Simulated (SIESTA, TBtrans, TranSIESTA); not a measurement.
## Transport through 5 layers of Pt in Cu(100), on the host's in-plane sites (relaxed at zero bias, lead layers held)

Which level of theory is enough for the transmission of 5 layers of Pt in Cu(100), on the host's in-plane sites (relaxed at zero bias, lead layers held)? The current runs along the third cell vector; the first and last atoms are layers of the leads.

Main program and level: SIESTA 5.4.2, TranSIESTA 5.4.2 and TBtrans 5.4.2; PBE, numerical atomic orbitals (DZP), PseudoDojo norm-conserving files converted to PSML; other levels are named step by step, in the first sound run; inputs show where later runs differ.

In doubt: a PseudoDojo file used here is known to give poor structures and forces, which bears on pressures, cells, forces and phonons.

## 1. Set-up

The cell holds 18 atoms: 13 Cu and 5 Pt. Cell: a = 2.574 Å, b = 2.574 Å, c = 35.466 Å, α = 90.0°, β = 90.0°, γ = 90.0°. Regions: left electrode layer, 4 atoms (4 Cu); scattering region, 10 atoms (5 Cu and 5 Pt); right electrode layer, 4 atoms (4 Cu). The structure's axis is c.

## 2. Relaxing the channel

The cell was put together by a script, and a conductance hangs on how the channel binds, so the channel relaxes first, in a cell of fixed length. The input lists the atoms that are held; the electrode layers are among them, since they must match the electrode run.

The input, RELAX.fdf:

```
SystemLabel RELAX
NumberOfAtoms 18
NumberOfSpecies 2
%block ChemicalSpeciesLabel
  1 29 Cu
  2 78 Pt
%endblock ChemicalSpeciesLabel
LatticeConstant 1.0 Ang
%block LatticeVectors
  2.573869 0.000000 0.000000
  0.000000 2.573869 0.000000
  0.000000 0.000000 35.466163
%endblock LatticeVectors
AtomicCoordinatesFormat Ang
%block AtomicCoordinatesAndAtomicSpecies
  0.000000 0.000000 0.910000 1
  1.286934 1.286934 2.730000 1
  0.000000 0.000000 4.550000 1
  1.286934 1.286934 6.370000 1
  0.000000 0.000000 8.190000 1
  1.286934 1.286934 10.010000 1
  0.000000 0.000000 12.100616 2
  1.286934 1.286934 14.461849 2
  0.000000 0.000000 16.823081 2
  1.286934 1.286934 19.184314 2
  0.000000 0.000000 21.545546 2
  1.286934 1.286934 23.636163 1
  0.000000 0.000000 25.456163 1
  1.286934 1.286934 27.276163 1
  0.000000 0.000000 29.096163 1
  1.286934 1.286934 30.916163 1
  0.000000 0.000000 32.736163 1
  1.286934 1.286934 34.556163 1
%endblock AtomicCoordinatesAndAtomicSpecies
XC.Functional GGA
XC.Authors PBE
PAO.BasisSize DZP
PAO.EnergyShift 0.01 Ry
PAO.SplitNorm 0.15
Mesh.Cutoff 250 Ry
ElectronicTemperature 800 K
Spin non-polarized
MaxSCFIterations 70
SCF.MustConverge true
SCF.DM.Tolerance 0.001
SCF.H.Tolerance 0.01 eV
SCF.Mixer.Method Pulay
SCF.Mixer.Weight 0.05
SCF.Mixer.History 10
WriteMullikenPop 1
%block kgrid.MonkhorstPack
  6 0 0 0.0
  0 6 0 0.0
  0 0 2 0.0
%endblock kgrid.MonkhorstPack
Diag.ParallelOverK true
MD.TypeOfRun Broyden
MD.Steps 16
MD.MaxForceTol 0.08 eV/Ang
MD.MaxDispl 0.15 Ang
Geometry.Must.Converge false
WriteForces true
WriteMDXmol true
%block Geometry.Constraints
  atom [1 -- 4]
  atom [15 -- 18]
%endblock Geometry.Constraints
```

Command:

```console
> OMP_NUM_THREADS=1 mpirun -n 4 siesta RELAX.fdf > relax.out
```

Output:

```text
[set-up: chosen lines alone; mixer, timer, moment and ruler lines and repeats of a warning are left out throughout]
                           *  WELCOME TO SIESTA  *
reinit: Reading from file RELAX.fdf
reinit: System Label: RELAX
Semicore shell(s) with  8 electrons included in the valence for Cu
Semicore shell(s) with  8 electrons included in the valence for Pt
%block PAO.Basis                 # Define Basis set
# WARNING: This information might be incomplete!
Cu                    5                    # Species label, number of l-shells
 n=3   0   1                         # n, l, Nzeta
   2.152
   1.000
 n=4   0   2                         # n, l, Nzeta
   6.292      4.520
   1.000      1.000
 n=3   1   1                         # n, l, Nzeta
   2.384
   1.000
 n=4   1   1                         # n, l, Nzeta
   6.292
   1.000
 n=3   2   2                         # n, l, Nzeta
   4.057      2.474
   1.000      1.000
Pt                    5                    # Species label, number of l-shells
 n=5   0   1                         # n, l, Nzeta
   2.496
   1.000
 n=6   0   2                         # n, l, Nzeta
   6.393      4.658
   1.000      1.000
 n=5   1   1                         # n, l, Nzeta
   2.949
   1.000
 n=6   1   1                         # n, l, Nzeta
   6.393
   1.000
 n=5   2   2                         # n, l, Nzeta
   4.859      3.270
   1.000      1.000
%endblock PAO.Basis
siesta: System type = bulk
initatomlists: Number of atoms, orbitals, and projectors:     18   342   394
redata: Spin configuration                          = none
redata: Mesh Cutoff                                 =   250.0000 Ry
redata: Max. number of SCF Iter                     =       70
Total number of electrons:   337.000000
siesta: k-grid: Number of k-points = 46
  [ 1 -- 4 ]
  [ 15 -- 18 ]
                        Begin Broyden opt. move =      0
Attempting to read DM from file... Failed...
InitMesh: MESH = 30 x 30 x 360 = 324000
InitMesh: Mesh cutoff (required, used) =   250.000   284.760 Ry
[...]
iscf     Eharris(eV)        E_KS(eV)     FreeEng(eV)     dDmax    Ef(eV) dHmax(eV)
   scf:    1   -77050.820902   -82243.918022   -82244.385764  2.146849  3.319428501.007268
   scf:    2   411982.655178    68851.938743    68851.748593 30.568743  6.952089**********
   scf:    3  -106931.949945   -83117.073176   -83117.310708 30.973649  2.195575482.517168
   scf:    4   -84533.203786   -84651.361267   -84651.715731  1.078114  1.673364 70.693362
   scf:    5   -82638.093016   -84099.083141   -84099.351528  0.415659  0.881680269.682859
   scf:    6   -84858.349189   -84720.320087   -84720.547220  0.287344  0.733008 78.954098
   scf:    7   -84391.046277   -84667.989322   -84668.265828  0.206295  0.609810121.748013
   scf:    8   -76601.740086   -82349.059418   -82349.360766  0.526778  0.208991556.579393
   scf:    9   -84132.539961   -83308.865442   -83309.154392  0.127753 -0.202050415.957294
   scf:   10   -84894.572226   -84220.491879   -84220.606799  0.271643 -0.863117250.039768
   scf:   11   -83634.208711   -83946.815023   -83947.010574  0.138912 -0.883983309.401785
   scf:   12   -85071.502715   -84641.071391   -84641.234031  0.238972 -1.186969135.671018
[... 340 or more further cycles, with the geometry moves between them ...]
   scf:    5   -84860.832324   -84798.914831   -84799.080977  0.085945 -1.395003 49.518427
   scf:    6   -84802.421991   -84817.817931   -84818.009574  0.068490 -1.329349 14.326750
   scf:    7   -84805.861703   -84816.533501   -84816.717661  0.036236 -1.361084 18.992612
   scf:    8   -84820.572089   -84819.122695   -84819.311733  0.012697 -1.348906  7.336854
   scf:    9   -84819.514601   -84819.335480   -84819.524969  0.002295 -1.347056  5.429701
   scf:   10   -84819.655352   -84819.567223   -84819.757915  0.004047 -1.342032  1.338060
   scf:   11   -84819.330771   -84819.472138   -84819.662443  0.002193 -1.344122  3.601396
   scf:   12   -84819.531167   -84819.577668   -84819.769032  0.004322 -1.339535  0.625701
   scf:   13   -84819.582394   -84819.580698   -84819.772007  0.000610 -1.339543  0.240724
   scf:   14   -84819.581162   -84819.580945   -84819.772228  0.000118 -1.339510  0.185622
   scf:   15   -84819.579564   -84819.580951   -84819.772146  0.000670 -1.339363  0.209008
   scf:   16   -84819.581274   -84819.581305   -84819.772543  0.000192 -1.339174  0.006408
SCF Convergence by DM+H criterion
max |DM_out - DM_in|         :     0.0001924423
max |H_out - H_in|      (eV) :     0.0064077411
SCF cycle converged after 16 iterations
[...]
siesta: E_KS(eV) =           -84819.5813
[...]
Max    0.057431    constrained
[...]
outcoor: Relaxed atomic coordinates (Ang):
[...]
siesta: Final energy (eV):
siesta:  Band Struct. =  -12011.900055
siesta:       Kinetic =   35829.345437
siesta:       Hartree =   35330.099770
siesta:         Edftu =       0.000000
siesta:       Eso     =       0.000000
siesta:    Ext. field =       0.000000
siesta:         Exch. =  -10868.823259
siesta:         Corr. =    -611.821956
siesta:     Bulk bias =       0.000000
siesta:   Exch.-corr. =  -11480.645215
siesta:  Ion-electron = -107653.909620
siesta:       Ion-ion =  -36844.471677
siesta:       Ekinion =       0.000000
siesta: D3 dispersion =       0.000000
siesta:         Total =  -84819.581305
siesta:         Fermi =      -1.339174
siesta: Atomic forces (eV/Ang):
siesta:      1   -0.000001   -0.000001    0.010202
siesta:      2    0.000000    0.000000   -0.019443
siesta:      3   -0.000001   -0.000001   -0.029837
siesta:      4    0.000001    0.000002    0.369914
siesta:      5    0.000042    0.000007   -0.041431
siesta:      6   -0.000001    0.000001    0.001563
siesta:      7   -0.000001   -0.000001    0.017583
siesta:      8    0.000011    0.000010   -0.023317
siesta:      9   -0.000002   -0.000002   -0.012187
siesta:     10    0.000000   -0.000000    0.009703
siesta:     11    0.000000    0.000000   -0.037666
siesta:     12   -0.000001   -0.000000   -0.022766
siesta:     13   -0.000001    0.000000   -0.057431
siesta:     14   -0.000000   -0.000001   -0.015380
siesta:     15   -0.000000   -0.000000   -0.181838
siesta:     16    0.000001    0.000001    0.026246
siesta:     17   -0.000001   -0.000001    0.005869
siesta:     18    0.000002    0.000002   -0.003472
siesta: ----------------------------------------
siesta:    Tot    0.000049    0.000016   -0.003687
[...]
WARNING: BASIS_ENTHALPY and BASIS_HARRIS_ENTHALPY files are deprecated. They will be removed in future releases.
[...]
Mulliken Atomic Populations:
Atom #   charge [q] valence [e]  Species
     1    -0.000320   19.000320  Cu
     2    -0.000856   19.000856  Cu
     3    -0.025254   19.025254  Cu
     4     0.008575   18.991425  Cu
     5     0.022196   18.977804  Cu
     6    -0.062270   19.062270  Cu
     7     0.061833   17.938167  Pt
     8    -0.002934   18.002934  Pt
     9    -0.001416   18.001416  Pt
    10    -0.002690   18.002690  Pt
    11     0.064323   17.935677  Pt
    12    -0.057459   19.057459  Cu
    13     0.001115   18.998885  Cu
    14     0.010242   18.989758  Cu
    15    -0.001808   19.001808  Cu
    16    -0.012654   19.012654  Cu
    17    -0.000110   19.000110  Cu
    18    -0.000513   19.000513  Cu
--------------------
 Total    -0.000000
[...]
Job completed
Job completed
```

Elapsed: 16 min, on 4 MPI ranks of Arm Neoverse V1, shared host; peak memory 0.98 GiB.

The steps of the relaxation:

```csv
step,energy less that of the first step (eV)
1,0.0000
2,-0.0186
3,-0.1363
4,-0.1131
5,-0.1766
6,-0.2836
7,-0.2748
8,-0.2676
9,-0.2794
10,-0.3231
11,-0.3097
12,-0.3382
13,-0.3416
14,-0.3413
```

The atoms that moved most (Å):

| atom | dx | dy | dz | length |
| --- | --- | --- | --- | --- |
| Cu12 | 0.000 | 0.000 | -0.336 | 0.336 |
| Cu6 | 0.000 | 0.000 | 0.325 | 0.325 |
| Pt11 | 0.000 | 0.000 | -0.269 | 0.269 |
| Pt7 | 0.000 | 0.000 | 0.268 | 0.268 |
| Cu13 | 0.000 | 0.000 | -0.214 | 0.214 |
| Cu5 | 0.000 | 0.000 | 0.184 | 0.184 |
| Pt8 | 0.000 | 0.000 | 0.141 | 0.141 |
| Pt10 | 0.000 | 0.000 | -0.139 | 0.139 |

Final coordinates:

```xyz
18
Lattice="2.5739 0.0000 0.0000 0.0000 2.5739 0.0000 0.0000 0.0000 35.4662" Properties=species:S:1:pos:R:3 pbc="T T T"
Cu    0.0000    0.0000    0.9100
Cu    1.2869    1.2869    2.7300
Cu    0.0000    0.0000    4.5500
Cu    1.2869    1.2869    6.3700
Cu    0.0000    0.0000    8.3740
Cu    1.2869    1.2869   10.3353
Pt    0.0000    0.0000   12.3689
Pt    1.2869    1.2869   14.6027
Pt    0.0000    0.0000   16.8252
Pt    1.2869    1.2869   19.0458
Pt    0.0000    0.0000   21.2767
Cu    1.2869    1.2869   23.2997
Cu    0.0000    0.0000   25.2423
Cu    1.2869    1.2869   27.1755
Cu    0.0000    0.0000   29.0962
Cu    1.2869    1.2869   30.9162
Cu    0.0000    0.0000   32.7362
Cu    1.2869    1.2869   34.5562
```

Numbers from this step:

```yaml
free_energy: -84819.7725 eV
fermi_energy: -1.339 eV
orbitals: 342
largest_force_component_on_a_free_atom: 0.05743 eV/Å
geometry_steps: 15
```

The path lists 14 of the run's 15 geometries; the energy of the last one is missing from the table. From the first geometry to the last the energy changes by -0.341 eV.

## 3. One principal layer of the lead

This step: PBE, numerical atomic orbitals (DZP), PseudoDojo norm-conserving files converted to PSML; periodic bulk run (SIESTA 5.4.2).

System of this step: principal layer of the lead. Symmetry: Fm-3m, No. 225, cubic system. Conventional cell: a = 3.640 Å, b = 3.640 Å, c = 3.640 Å, α = 90.00°, β = 90.00°, γ = 90.00°. Nearest to Cu lie 12 Cu at 2.57 Å.

First the electrode alone: a periodic run of one principal layer, saved for the self-energies. Its Fermi level is the reference for all that follows.

The input, ELEC.fdf:

```
SystemLabel ELEC
NumberOfAtoms 4
NumberOfSpecies 2
%block ChemicalSpeciesLabel
  1 29 Cu
  2 78 Pt
%endblock ChemicalSpeciesLabel
LatticeConstant 1.0 Ang
%block LatticeVectors
  2.573869 0.000000 0.000000
  0.000000 2.573869 0.000000
  0.000000 0.000000 7.280000
%endblock LatticeVectors
AtomicCoordinatesFormat Ang
%block AtomicCoordinatesAndAtomicSpecies
  0.000000 0.000000 0.910000 1
  1.286934 1.286934 2.730000 1
  0.000000 0.000000 4.550000 1
  1.286934 1.286934 6.370000 1
%endblock AtomicCoordinatesAndAtomicSpecies
XC.Functional GGA
XC.Authors PBE
PAO.BasisSize DZP
PAO.EnergyShift 0.01 Ry
PAO.SplitNorm 0.15
Mesh.Cutoff 300 Ry
ElectronicTemperature 300 K
Spin non-polarized
MaxSCFIterations 200
SCF.MustConverge true
SCF.DM.Tolerance 0.0001
SCF.H.Tolerance 0.001 eV
SCF.Mixer.Method Pulay
SCF.Mixer.Weight 0.05
SCF.Mixer.History 10
WriteMullikenPop 1
%block kgrid.MonkhorstPack
  10 0 0 0.0
  0 10 0 0.0
  0 0 14 0.0
%endblock kgrid.MonkhorstPack
Diag.ParallelOverK true
TS.HS.Save true
TS.DE.Save true
```

Command:

```console
> OMP_NUM_THREADS=1 mpirun -n 4 siesta ELEC.fdf > dzp.lead.out
```

Output:

```text
[set-up: chosen lines alone; mixer, timer, moment and ruler lines and repeats of a warning are left out throughout]
                           *  WELCOME TO SIESTA  *
reinit: Reading from file ELEC.fdf
reinit: System Label: ELEC
Semicore shell(s) with  8 electrons included in the valence for Cu
Semicore shell(s) with  8 electrons included in the valence for Pt
%block PAO.Basis                 # Define Basis set
# WARNING: This information might be incomplete!
Cu                    5                    # Species label, number of l-shells
 n=3   0   1                         # n, l, Nzeta
   2.152
   1.000
 n=4   0   2                         # n, l, Nzeta
   6.292      4.520
   1.000      1.000
 n=3   1   1                         # n, l, Nzeta
   2.384
   1.000
 n=4   1   1                         # n, l, Nzeta
   6.292
   1.000
 n=3   2   2                         # n, l, Nzeta
   4.057      2.474
   1.000      1.000
Pt                    5                    # Species label, number of l-shells
 n=5   0   1                         # n, l, Nzeta
   2.496
   1.000
 n=6   0   2                         # n, l, Nzeta
   6.393      4.658
   1.000      1.000
 n=5   1   1                         # n, l, Nzeta
   2.949
   1.000
 n=6   1   1                         # n, l, Nzeta
   6.393
   1.000
 n=5   2   2                         # n, l, Nzeta
   4.859      3.270
   1.000      1.000
%endblock PAO.Basis
siesta: System type = bulk
initatomlists: Number of atoms, orbitals, and projectors:      4    76    72
redata: Spin configuration                          = none
redata: Mesh Cutoff                                 =   300.0000 Ry
redata: Max. number of SCF Iter                     =      200
Total number of electrons:    76.000000
siesta: k-grid: Number of k-points = 760
Attempting to read DM from file... Failed...
InitMesh: MESH = 30 x 30 x 80 = 72000
InitMesh: Mesh cutoff (required, used) =   300.000   333.748 Ry
[...]
iscf     Eharris(eV)        E_KS(eV)     FreeEng(eV)     dDmax    Ef(eV) dHmax(eV)
   scf:    1   -20458.985975   -20577.881684   -20577.889031  1.854233  3.746215 26.729476
   scf:    2   -20609.999254   -20594.457319   -20594.463731  0.359554  2.907721 22.420619
   scf:    3   -20644.184791   -20633.299508   -20633.303288  1.246289 -0.864593  0.222899
   scf:    4   -20633.321980   -20633.315168   -20633.318667  0.021478 -0.843654  0.258541
   scf:    5   -20633.312623   -20633.315397   -20633.318453  0.063152 -1.021908  0.202466
   scf:    6   -20633.315835   -20633.317989   -20633.321315  0.023539 -1.014779  0.039898
   scf:    7   -20633.319214   -20633.318678   -20633.321918  0.012636 -1.051118  0.033907
mix: Pulay -- inversion failed, > SVD [rank/size] 4 / 6
   scf:    8   -20633.318842   -20633.318786   -20633.322004  0.001106 -1.045868  0.001051
   scf:    9   -20633.318790   -20633.318788   -20633.322004  0.000173 -1.046088  0.000132
   scf:   10   -20633.318788   -20633.318788   -20633.322004  0.000010 -1.046105  0.000150
SCF Convergence by DM+H criterion
max |DM_out - DM_in|         :     0.0000101166
max |H_out - H_in|      (eV) :     0.0001496521
SCF cycle converged after 10 iterations
[...]
siesta: E_KS(eV) =           -20633.3188
[...]
Max    0.000013    constrained
[...]
siesta: Final energy (eV):
siesta:  Band Struct. =   -2792.906650
siesta:       Kinetic =    9460.150707
siesta:       Hartree =    6201.591433
siesta:         Edftu =       0.000000
siesta:       Eso     =       0.000000
siesta:    Ext. field =       0.000000
siesta:         Exch. =   -2409.181671
siesta:         Corr. =    -127.742720
siesta:     Bulk bias =       0.000000
siesta:   Exch.-corr. =   -2536.924391
siesta:  Ion-electron =  -22032.935865
siesta:       Ion-ion =  -11725.200672
siesta:       Ekinion =       0.000000
siesta: D3 dispersion =       0.000000
siesta:         Total =  -20633.318788
siesta:         Fermi =      -1.046105
[...]
WARNING: BASIS_ENTHALPY and BASIS_HARRIS_ENTHALPY files are deprecated. They will be removed in future releases.
[...]
Mulliken Atomic Populations:
Atom #   charge [q] valence [e]  Species
     1    -0.000001   19.000001  Cu
     2     0.000001   18.999999  Cu
     3    -0.000001   19.000001  Cu
     4     0.000001   18.999999  Cu
--------------------
 Total     0.000000
[...]
Job completed
Job completed
```

Run time: 14 s. Hardware: 4 MPI ranks; peak memory 0.69 GiB.

Numbers from this step:

| Quantity | Value |
| --- | --- |
| free energy | -20633.3220 eV |
| Fermi energy | -1.046 eV |
| orbitals | 76 |
| largest coupling past the next principal layer | 0 eV |

SIESTA lists orbital radii in bohr. The longest on the lead's atoms, 6.29 bohr, is 3.33 Å, so two such orbitals overlap up to 6.66 Å; the nearest atoms of layers two apart are 9.28 Å apart. The projectors of the pseudopotentials let the Hamiltonian reach a little farther than the overlap.

The open system couples each principal layer to its neighbours alone. The stored Hamiltonian has no element past the next layer.

(Part 1 of 3 ends here.)

[Logs are printed without paths, hosts, clocks, repeated set-up lines and the standing remarks that a program may print on its own settings, such as how far it seeks lower states.]

[Hosts, paths, dates, database ids (printed as entryN), source tags and the programs' standing remarks are cut or masked in the printed files.]

[The hand estimate by Mott's formula is printed only where it lies within 25 % of the full integral.]
